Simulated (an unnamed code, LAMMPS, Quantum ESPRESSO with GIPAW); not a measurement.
# Melt-quench, DFT and GIPAW on a model thiosilicate glass, part 2 of 3

LAMMPS, the unnamed code and Quantum ESPRESSO with GIPAW; PBE.

So far. Step 1 (Making the glass): After the quench: O replaced by S; the volume is scaled by 1.9.

## 3. Electric field gradients

Quadrupolar couplings follow from the ground-state density, with its shape near the nuclei restored by PAW, so they come from a single point.

This step: DFT, PBE, plane waves, PAW, scalar-relativistic, field gradients; PAW set soft_1, on the relaxed atoms.

Input file input.yaml:

```yaml
crystal:
  lattice:
    - [8.93505539, -0.03342167, -0.23255979]
    - [-0.03342167, 8.82015837, -0.03912335]
    - [-0.23255979, -0.03912335, 8.50088676]
  atoms:
    - { symbol: Si, position: [0.25306602, 0.32872663, 0.24785564] }
    - { symbol: Si, position: [0.01510929, 0.30004605, 0.94871035] }
[... 22 atom lines left out ...]
    - { symbol: S, position: [0.21650546, 0.19862677, 0.45322517] }
    - { symbol: S, position: [-0.04008355, 0.22038825, 0.71534478] }
    - { symbol: S, position: [0.70688552, 0.65847149, 1.08860858] }
    - { symbol: S, position: [0.07205343, 0.8444773, 0.10336322] }
    - { symbol: S, position: [0.93654849, 0.18133714, 0.14699139] }
    - { symbol: S, position: [0.09212345, 0.50666985, 0.2701346] }
  symmetry: { detect: false }
kpoints:
  mp_grid: { grid: [2, 2, 2] }
scf:
  occupations: { method: fixed }
hamiltonian:
  xc: pbe
  pseudopotentials: { kind: paw, frozen_core: stored, paw: { folder: soft_1 } }
output:
  forces: true
  stress: true
  efg: { quadrupole_moments_barn: { S: -0.0694 } }
  write_density: true
  write_potential: true
  elf: true
  volumetric_format: npy
```

Launch:

```bash
$ dft run input.yaml --threads 4 --pin off --max-ram 14336MiB --backend cpu --events-out ev --progress --plain --runs-dir out
```

What it wrote:

```text
[... set-up, SCF cycles and energies left out ...]
--- PAW observables at the nuclei: V_zz in 10²¹ V/m², potentials from the cell's mean, atoms counted from 1 ---
  atom   1  Si V_zz =    +1.888379   η = 0.6732   by run symmetry: not_imposed
            electrostatic potential = -1354.191557 V   contact ρ = none
  atom   2  Si V_zz =    -1.850955   η = 0.3646   by run symmetry: not_imposed
            electrostatic potential = -1354.431146 V   contact ρ = none
  atom   3  Si V_zz =    +1.296872   η = 0.6538   by run symmetry: not_imposed
            electrostatic potential = -1354.563794 V   contact ρ = none
  atom   4  Si V_zz =    +0.375078   η = 0.5081   by run symmetry: not_imposed
            electrostatic potential = -1354.701497 V   contact ρ = none
  atom   5  Si V_zz =    +2.178745   η = 0.2446   by run symmetry: not_imposed
            electrostatic potential = -1354.543042 V   contact ρ = none
  atom   6  Si V_zz =    -0.941283   η = 0.5016   by run symmetry: not_imposed
            electrostatic potential = -1354.394739 V   contact ρ = none
  atom   7  Si V_zz =    +2.107541   η = 0.2789   by run symmetry: not_imposed
            electrostatic potential = -1354.212796 V   contact ρ = none
  atom   8  Si V_zz =    +0.665952   η = 0.9157   by run symmetry: not_imposed
            electrostatic potential = -1354.195475 V   contact ρ = none
  atom   9  Si V_zz =    +1.543719   η = 0.2783   by run symmetry: not_imposed
            electrostatic potential = -1354.506637 V   contact ρ = none
  atom  10  Si V_zz =    +3.182098   η = 0.2476   by run symmetry: not_imposed
            electrostatic potential = -1354.032347 V   contact ρ = none
  atom  11  S  V_zz =   -15.229894   η = 0.7152   by run symmetry: not_imposed   C_q = +25.5570 MHz
            electrostatic potential = -1630.591379 V   contact ρ = none
  atom  12  S  V_zz =   -14.449382   η = 0.7138   by run symmetry: not_imposed   C_q = +24.2473 MHz
            electrostatic potential = -1630.732244 V   contact ρ = none
  atom  13  S  V_zz =   -15.679944   η = 0.6488   by run symmetry: not_imposed   C_q = +26.3123 MHz
            electrostatic potential = -1630.567061 V   contact ρ = none
  atom  14  S  V_zz =   -13.871383   η = 0.9934   by run symmetry: not_imposed   C_q = +23.2774 MHz
            electrostatic potential = -1630.770966 V   contact ρ = none
  atom  15  S  V_zz =   -14.186614   η = 0.9590   by run symmetry: not_imposed   C_q = +23.8063 MHz
            electrostatic potential = -1630.438730 V   contact ρ = none
  atom  16  S  V_zz =   -14.479481   η = 0.9549   by run symmetry: not_imposed   C_q = +24.2978 MHz
            electrostatic potential = -1630.704012 V   contact ρ = none
  atom  17  S  V_zz =   +11.459005   η = 0.8940   by run symmetry: not_imposed   C_q = -19.2292 MHz
            electrostatic potential = -1630.298955 V   contact ρ = none
  atom  18  S  V_zz =   -14.798627   η = 0.7962   by run symmetry: not_imposed   C_q = +24.8333 MHz
            electrostatic potential = -1630.534016 V   contact ρ = none
  atom  19  S  V_zz =   +14.739757   η = 0.9923   by run symmetry: not_imposed   C_q = -24.7346 MHz
            electrostatic potential = -1630.564314 V   contact ρ = none
  atom  20  S  V_zz =   +15.192497   η = 0.9416   by run symmetry: not_imposed   C_q = -25.4943 MHz
            electrostatic potential = -1630.652873 V   contact ρ = none
  atom  21  S  V_zz =   -14.473254   η = 0.5800   by run symmetry: not_imposed   C_q = +24.2873 MHz
            electrostatic potential = -1630.738936 V   contact ρ = none
  atom  22  S  V_zz =   -14.365459   η = 0.8522   by run symmetry: not_imposed   C_q = +24.1065 MHz
            electrostatic potential = -1630.594668 V   contact ρ = none
  atom  23  S  V_zz =   -14.951431   η = 0.7314   by run symmetry: not_imposed   C_q = +25.0898 MHz
            electrostatic potential = -1630.510020 V   contact ρ = none
  atom  24  S  V_zz =   -14.624623   η = 0.8515   by run symmetry: not_imposed   C_q = +24.5414 MHz
            electrostatic potential = -1630.620307 V   contact ρ = none
  atom  25  S  V_zz =   -14.686848   η = 0.8901   by run symmetry: not_imposed   C_q = +24.6458 MHz
            electrostatic potential = -1630.382089 V   contact ρ = none
  atom  26  S  V_zz =   -12.806929   η = 0.8779   by run symmetry: not_imposed   C_q = +21.4911 MHz
            electrostatic potential = -1630.916484 V   contact ρ = none
  atom  27  S  V_zz =   -15.902668   η = 0.7258   by run symmetry: not_imposed   C_q = +26.6860 MHz
            electrostatic potential = -1630.623978 V   contact ρ = none
  atom  28  S  V_zz =   -13.261009   η = 0.7236   by run symmetry: not_imposed   C_q = +22.2531 MHz
            electrostatic potential = -1630.607191 V   contact ρ = none
  atom  29  S  V_zz =   -13.210830   η = 0.9569   by run symmetry: not_imposed   C_q = +22.1689 MHz
            electrostatic potential = -1630.710107 V   contact ρ = none
  atom  30  S  V_zz =   -13.483895   η = 0.6709   by run symmetry: not_imposed   C_q = +22.6271 MHz
            electrostatic potential = -1630.540411 V   contact ρ = none
--- Band table (eV; the first three rows and the last of 8) ---
[...]
```

Wall time 16 s (4 threads of Arm Neoverse V1, shared host); peak memory 1.8 GiB.

The largest coupling is 26.7 MHz, on S27 (bridging Si-S-Si).

Valence density in the ac plane at fractional y = 0.507, with atoms of Si and S within 0.2 Å of it. It is the smooth field of the valence electrons, not physical close to the nuclei.

Values in e/Å³, 12 rows by 16 columns, each cell a mean:
```
0.5 0.2 0.1 0.1 0.2 0.3 0.3 0.4 0.2 0.2 0.3 0.1 0.1 0.1 0.3 0.6
1.0 0.6 0.1 0.0 0.1 0.1 0.2 0.3 0.4 0.3 0.2 0.1 0.0 0.2 0.8 0.8
0.9 0.4 0.1 0.0 0.0 0.1 0.4 0.8 0.9 0.4 0.1 0.0 0.0 0.2 0.7 1.0
0.2 0.1 0.0 0.0 0.0 0.2 0.9 0.7 0.9 0.5 0.1 0.0 0.0 0.0 0.2 0.3
0.0 0.0 0.0 0.0 0.0 0.1 0.6 0.9 1.0 0.6 0.2 0.1 0.0 0.0 0.0 0.0
0.0 0.0 0.0 0.0 0.0 0.0 0.1 0.3 0.5 0.3 0.3 0.2 0.1 0.0 0.0 0.0
0.1 0.1 0.1 0.0 0.0 0.0 0.1 0.2 0.4 0.2 0.3 0.3 0.1 0.1 0.0 0.0
0.4 0.8 0.7 0.3 0.1 0.1 0.4 0.7 0.7 0.4 0.2 0.1 0.1 0.0 0.0 0.1
1.0 0.6 0.9 0.5 0.2 0.3 1.0 1.0 0.9 0.3 0.1 0.0 0.0 0.0 0.0 0.2
0.7 0.9 0.8 0.4 0.2 0.3 0.7 0.9 0.6 0.2 0.1 0.1 0.1 0.0 0.0 0.2
0.2 0.2 0.2 0.1 0.1 0.1 0.2 0.2 0.2 0.1 0.2 0.2 0.1 0.0 0.0 0.1
0.1 0.1 0.0 0.1 0.1 0.2 0.2 0.2 0.2 0.3 0.3 0.2 0.1 0.1 0.1 0.1
```
Columns run along a (8.9 Å), rows up along c (8.5 Å). Atoms in or near the plane, at fractional coordinates: Si at (0.60, 0.48), Si at (0.55, 0.94), S at (0.47, 0.69), S at (0.98, 0.84), S at (0.09, 0.27).

Electrostatic potential energy in the ac plane at fractional y = 0.507, with atoms of Si and S within 0.2 Å of it. With pseudopotentials it is smooth inside the atoms' cores, unlike the true potential.

Ten even steps from '_' (-37 eV) to '@' (10 eV), each cell a mean:
```
%%%%@@@@@@@@@@@@%%%%%%**::::--..++%%@@@@@@@@@@%%%%
==##%%@@@@@@@@@@@@%%%%**..--==..++%%@@@@@@@@%%++--
__--%%@@@@@@@@@@@@@@%%##--....--##%%@@@@@@@@**..__
__::##@@@@@@@@@@@@@@%%%%**++++##%%@@@@@@@@%%++__..
__==%%@@@@@@@@@@@@@@%%**++**%%%%@@@@@@@@@@@@**..__
++%%@@@@@@@@@@@@@@%%==..__--##@@@@@@@@@@@@@@%%**==
@@@@@@@@@@@@@@@@@@##..______++%%@@@@@@@@@@@@@@@@%%
@@@@@@@@@@@@@@@@@@##..______**%%@@@@@@@@@@@@@@@@@@
@@@@@@@@@@@@@@@@@@%%++....==##%%%%%%@@@@@@@@@@@@@@
@@@@@@@@@@@@@@@@@@@@%%##****++==++##%%@@@@@@@@@@@@
@@@@@@@@@@@@@@@@@@@@@@%%##--......++%%@@@@@@@@@@@@
@@@@@@@@@@@@@@@@@@@@@@%%**::--++..==%%@@@@@@@@@@@@
@@@@@@@@@@@@@@@@@@@@@@%%##::..::..++%%@@@@@@@@@@@@
@@@@%%%%@@@@@@@@@@@@@@%%##++--::++##%%@@@@@@@@@@@@
%%**==++##@@@@@@@@%%##++****####%%%%@@@@@@@@@@@@@@
++______==%%@@@@@@##--__..==##%%@@@@@@@@@@@@@@@@@@
--__::__::##%%@@%%**______--##@@@@@@@@@@@@@@@@@@%%
++______==%%%%%%%%**::__..++%%@@@@@@@@@@@@@@@@@@%%
##++--++##%%%%%%%%%%**==++##@@@@@@@@@@@@@@@@@@@@@@
@@%%%%%%@@@@@@@@@@@@%%%%%%@@@@@@@@@@@@@@@@@@@@@@@@
@@@@@@@@@@@@@@@@@@@@@@@@%%%%%%%%@@@@@@@@@@@@@@@@@@
@@@@@@@@@@@@@@@@@@@@@@%%%%##**##%%@@@@@@@@@@@@@@@@
@@@@@@@@@@@@@@@@@@@@%%%%++::..--##%%@@@@@@@@@@@@@@
```
Columns run along a (8.9 Å; values clipped at the 3rd and 97th percentile), rows up along c (8.5 Å). Atoms in or near the plane, at fractional coordinates: Si at (0.60, 0.48), Si at (0.55, 0.94), S at (0.47, 0.69), S at (0.98, 0.84), S at (0.09, 0.27).

## 4. The SCF step for GIPAW

gipaw.x reads the ground state of pw.x, so the SCF is repeated there with files that carry the core reconstruction and a tight threshold.

A patched development version of Quantum ESPRESSO. The PAW files were made with ld1.x from the pslibrary 1.0.0 recipes, with GIPAW reconstruction switched on.

Input file run_scf.py:

```
from ase import Atoms
from ase.calculators.espresso import Espresso, EspressoProfile

atoms = Atoms(
    ['Si', 'Si', 'Si', 'Si', 'Si', 'Si', 'Si', 'Si', 'Si', 'Si', 'S', 'S', 'S', 'S', 'S', 'S', 'S', 'S', 'S', 'S', 'S', 'S', 'S', 'S', 'S', 'S', 'S', 'S', 'S', 'S'],
    cell=[
        [8.93505539, -0.03342167, -0.23255979],
        [-0.03342167, 8.82015837, -0.03912335],
        [-0.23255979, -0.03912335, 8.50088676],
    ],
    scaled_positions=[
        [0.25306602, 0.32872663, 0.24785564],
        [0.01510929, 0.30004605, 0.94871035],
        [0.90692849, 0.70951182, 0.97091231],
        [0.97688221, 0.98302287, 0.68028756],
        [0.59796025, 0.49276634, 0.48168094],
        [0.23367397, 0.68013161, 0.18072219],
        [0.66784559, 0.91913311, 0.43116508],
        [0.31905110, 0.98439012, 0.50995701],
        [0.70781036, 0.22797901, 0.19520628],
        [0.55328452, 0.52299482, 0.93913178],
        [0.20237777, 0.90313751, 0.71092020],
        [0.81101165, 0.87687165, 0.81831466],
        [0.54143535, 1.01628542, 0.61590694],
        [0.73895374, 0.68421475, 0.45530896],
        [0.36710000, 0.78467386, 0.37323696],
        [0.75674044, 0.32108082, 0.42987528],
        [0.45768851, 0.46553128, 0.26657114],
        [0.62013656, 0.29011059, -0.03864345],
        [0.47281535, 0.49089881, 0.68726746],
        [0.33717900, 0.63769989, -0.04004612],
        [0.90819761, 0.97208759, 0.43545466],
        [0.58372022, 0.01932561, 0.20863694],
        [0.24758892, 0.24469717, 0.00945230],
        [0.97692327, 0.52217587, 0.83922417],
        [0.21650546, 0.19862677, 0.45322517],
        [-0.04008355, 0.22038825, 0.71534478],
        [0.70688552, 0.65847149, 1.08860858],
        [0.07205343, 0.84447730, 0.10336322],
        [0.93654849, 0.18133714, 0.14699139],
        [0.09212345, 0.50666985, 0.27013460],
    ],
    pbc=True,
)
atoms.calc = Espresso(
    profile=EspressoProfile(command='mpirun -np 4 pw.x -nk 2', pseudo_dir='./'),
    pseudopotentials={
        'Si': 'Si.pbe-n-kjpaw_psl.1.0.0-gipaw.UPF',
        'S': 'S.pbe-n-kjpaw_psl.1.0.0-gipaw.UPF',
    },
    input_data={
        'control': {'calculation': 'scf', 'prefix': 'x', 'outdir': './tmp/'},
        'system': {'ecutwfc': 50, 'ecutrho': 300, 'nbnd': 80, 'nosym': True},
        'electrons': {'conv_thr': 1.0e-09, 'mixing_beta': 0.7, 'electron_maxstep': 100},
    },
    kpts=(2, 2, 2),
    koffset=(1, 1, 1),
)
print('energy', atoms.get_potential_energy(), 'eV')
```

Launch:

```bash
$ python run_scf.py
```

What it wrote:

```text
Warning: card &CELL ignored
Warning: card &FCP ignored
Warning: card &RISM ignored

     bravais-lattice index     =            0
     lattice parameter (alat)  =      16.8906  a.u.
     unit-cell volume          =    4517.6199 (a.u.)^3
     number of atoms/cell      =           30
     number of atomic types    =            2
     number of electrons       =       160.00
     number of Kohn-Sham states=           80
     kinetic-energy cutoff     =      50.0000  Ry
     charge density cutoff     =     300.0000  Ry
     scf convergence threshold =      1.0E-09
     mixing beta               =       0.7000
     number of iterations used =            8  plain     mixing
     Exchange-correlation= SLA-PW-PBX-PBC
                           (   1   4   3   4   0   0   0)
[...]
Si                4.00    28.08500     Si( 1.00)
     S                 6.00    32.06000     S ( 1.00)

     No symmetry found
[...]
number of k points=     4
[...]
Dense  grid:   396433 G-vectors     FFT dimensions: (  96,  96,  90)

     Smooth grid:   215713 G-vectors     FFT dimensions: (  80,  75,  75)

     Initial potential from superposition of free atoms

     starting charge     159.9938, renormalised to     160.0000
     Starting wfcs are  120 randomized atomic wfcs

     Self-consistent Calculation

     iteration #  1     ecut=    50.00 Ry     beta= 0.70
     Davidson diagonalization with overlap
     ethr =  1.00E-02,  avg # of iterations =  2.0

     Threshold (ethr) on eigenvalues was too large:
     Diagonalizing with lowered threshold

     Davidson diagonalization with overlap
     ethr =  7.85E-04,  avg # of iterations =  2.0

     total energy              =   -1793.71578281 Ry
     estimated scf accuracy    <       1.14904427 Ry

     iteration #  2     ecut=    50.00 Ry     beta= 0.70
     Davidson diagonalization with overlap
     ethr =  7.18E-04,  avg # of iterations =  3.0

     total energy              =   -1793.97309040 Ry
     estimated scf accuracy    <       0.49860937 Ry

     iteration #  3     ecut=    50.00 Ry     beta= 0.70
     Davidson diagonalization with overlap
     ethr =  3.12E-04,  avg # of iterations =  2.0

     total energy              =   -1794.06729987 Ry
     estimated scf accuracy    <       0.03966390 Ry

     iteration #  4     ecut=    50.00 Ry     beta= 0.70
     Davidson diagonalization with overlap
     ethr =  2.48E-05,  avg # of iterations =  3.0

     total energy              =   -1794.08081509 Ry
     estimated scf accuracy    <       0.01255067 Ry

     iteration #  5     ecut=    50.00 Ry     beta= 0.70
     Davidson diagonalization with overlap
     ethr =  7.84E-06,  avg # of iterations =  4.0

     total energy              =   -1794.08318399 Ry
     estimated scf accuracy    <       0.00267714 Ry

     iteration #  6     ecut=    50.00 Ry     beta= 0.70
[...]
total energy              =   -1794.08345747 Ry
     estimated scf accuracy    <       0.00039760 Ry

[...]
total energy              =   -1794.08361822 Ry
[...]
iteration # 12     ecut=    50.00 Ry     beta= 0.70
     Davidson diagonalization with overlap
     ethr =  1.89E-10,  avg # of iterations =  4.0

     total energy              =   -1794.08361831 Ry
     estimated scf accuracy    <       0.00000001 Ry

     iteration # 13     ecut=    50.00 Ry     beta= 0.70
     Davidson diagonalization with overlap
     ethr =  6.93E-12,  avg # of iterations =  6.0

     total energy              =   -1794.08361831 Ry
     estimated scf accuracy    <       0.00000001 Ry

     iteration # 14     ecut=    50.00 Ry     beta= 0.70
     Davidson diagonalization with overlap
     ethr =  6.93E-12,  avg # of iterations =  2.0

     End of self-consistent calculation
     [one-electron energies left out]

!    total energy              =   -1794.08361831 Ry
     total all-electron energy =    -21769.564572 Ry
     estimated scf accuracy    <          7.7E-10 Ry

     The total energy is the sum of the following terms:
     one-electron contribution =     -40.09916745 Ry
     hartree contribution      =      96.47046788 Ry
     xc contribution           =    -164.07220334 Ry
     ewald contribution        =    -407.97210392 Ry
     one-center paw contrib.   =   -1278.41061149 Ry

     convergence has been achieved in  14 iterations
[...]
JOB DONE.
```

(Part 2 of 3 ends here.)

[Banner, clock, file and message-heading lines were taken out of the pw.x and gipaw.x logs.]

[Logs are printed without paths, hosts, clocks, repeated set-up lines and the standing remarks that a program may print on its own settings, such as how far it seeks lower states.]

[Hosts, paths, dates, database ids (printed as entryN), source tags and the programs' standing remarks are cut or masked in the printed files.]

[Where a shifted k mesh is named, it is that of the shielding runs; field gradients and relaxations by the unnamed code can have run on the unshifted mesh.]

[This study's Quantum ESPRESSO runs used a patched development version (8.0dev).]
